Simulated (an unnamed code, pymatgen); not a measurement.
**From a powder pattern to the unit cell**

A single-phase powder gives the lines below with neutrons of λ = 1.909 Å (absorption by B left out). It contains Sn, Al and B. Its calculated density is 4.98 g/cm³.

Calculated pattern (pymatgen): kinematic powder neutron diffraction, constant wavelength, bound coherent scattering lengths of natural elements, Lorentz factor 1/(sin² θ cos θ), nuclear scattering alone, no thermal factor. Listed are all lines between 0° and 105°, the first 13.

```csv
2θ (°),d (Å),I
21.078,5.2184,0.7
29.983,3.6900,1.4
36.940,3.0129,80.5
48.284,2.3338,2.1
53.235,2.1304,1.4
62.309,1.8450,100.0
66.559,1.7395,1.0
70.677,1.6502,0.7
74.694,1.5734,78.2
86.374,1.3947,1.4
94.047,1.3046,31.2
97.903,1.2657,2.0
101.794,1.2300,1.4
```

Find the lattice, the cell and the symmetry.

Take 1/d² = (2 sin θ/λ)² for each line. The values are whole multiples N of one number, 0.036721 Å⁻², so the metric is cubic with N = h² + k² + l².

```
 2θ (°)  1/d² (Å⁻²)   N       hkl  a = d√N (Å)
 21.078     0.03672   1       100       5.2186
 29.983     0.07344   2       110       5.2184
 36.940     0.11016   3       111       5.2184
 48.284     0.18361   5       210       5.2184
 53.235     0.22033   6       211       5.2185
 62.309     0.29377   8       220       5.2184
 66.559     0.33049   9  300, 221       5.2185
 70.677     0.36721  10       310       5.2185
 74.694     0.40393  11       311       5.2184
 86.374     0.51410  14       321       5.2185
 94.047     0.58754  16       400       5.2185
 97.903     0.62426  17  322, 410       5.2184
101.794     0.66098  18  411, 330       5.2185
```

Cell: a = 5.2185 Å; volume 142.1 Å³.

In the true structure no condition holds for general hkl: the lattice is primitive. The space group sets no further condition on zones or rows. Absences alone leave P23, Pm-3, P432, P-43m and Pm-3m; intensities must choose among them.

The cell's mass is ρV/1.6605 = 426 u, which 1 × AlSn3B4 (426.36 u each) matches.

The pattern was computed from this structure, AlSn₃B₄, P-43m (no. 215):

```
site  atom       x       y       z
  3c    Sn       0     1/2     1/2
  1a    Al       0       0       0
  4e     B  0.2439  0.2439  0.2439
```

A made-up structure: cell and coordinates come from a r2SCAN relaxation of a made-up starting structure.

Run times and hardware (AlSn3B4), all on 4 threads of Arm Neoverse V2, shared host:

| program | run | level | atoms | k-mesh | cutoff | wall time |
| --- | --- | --- | --- | --- | --- | --- |
| pymatgen | neutron powder pattern | – | – | – | – | 1.2 s |
| unnamed code | cell relaxation | r2SCAN | 8 | 6×6×6 | 500 eV | 41 s |

[Logs are printed without paths, hosts, clocks, repeated set-up lines and the standing remarks that a program may print on its own settings, such as how far it seeks lower states.]

[A formula made up here can match a known compound.]
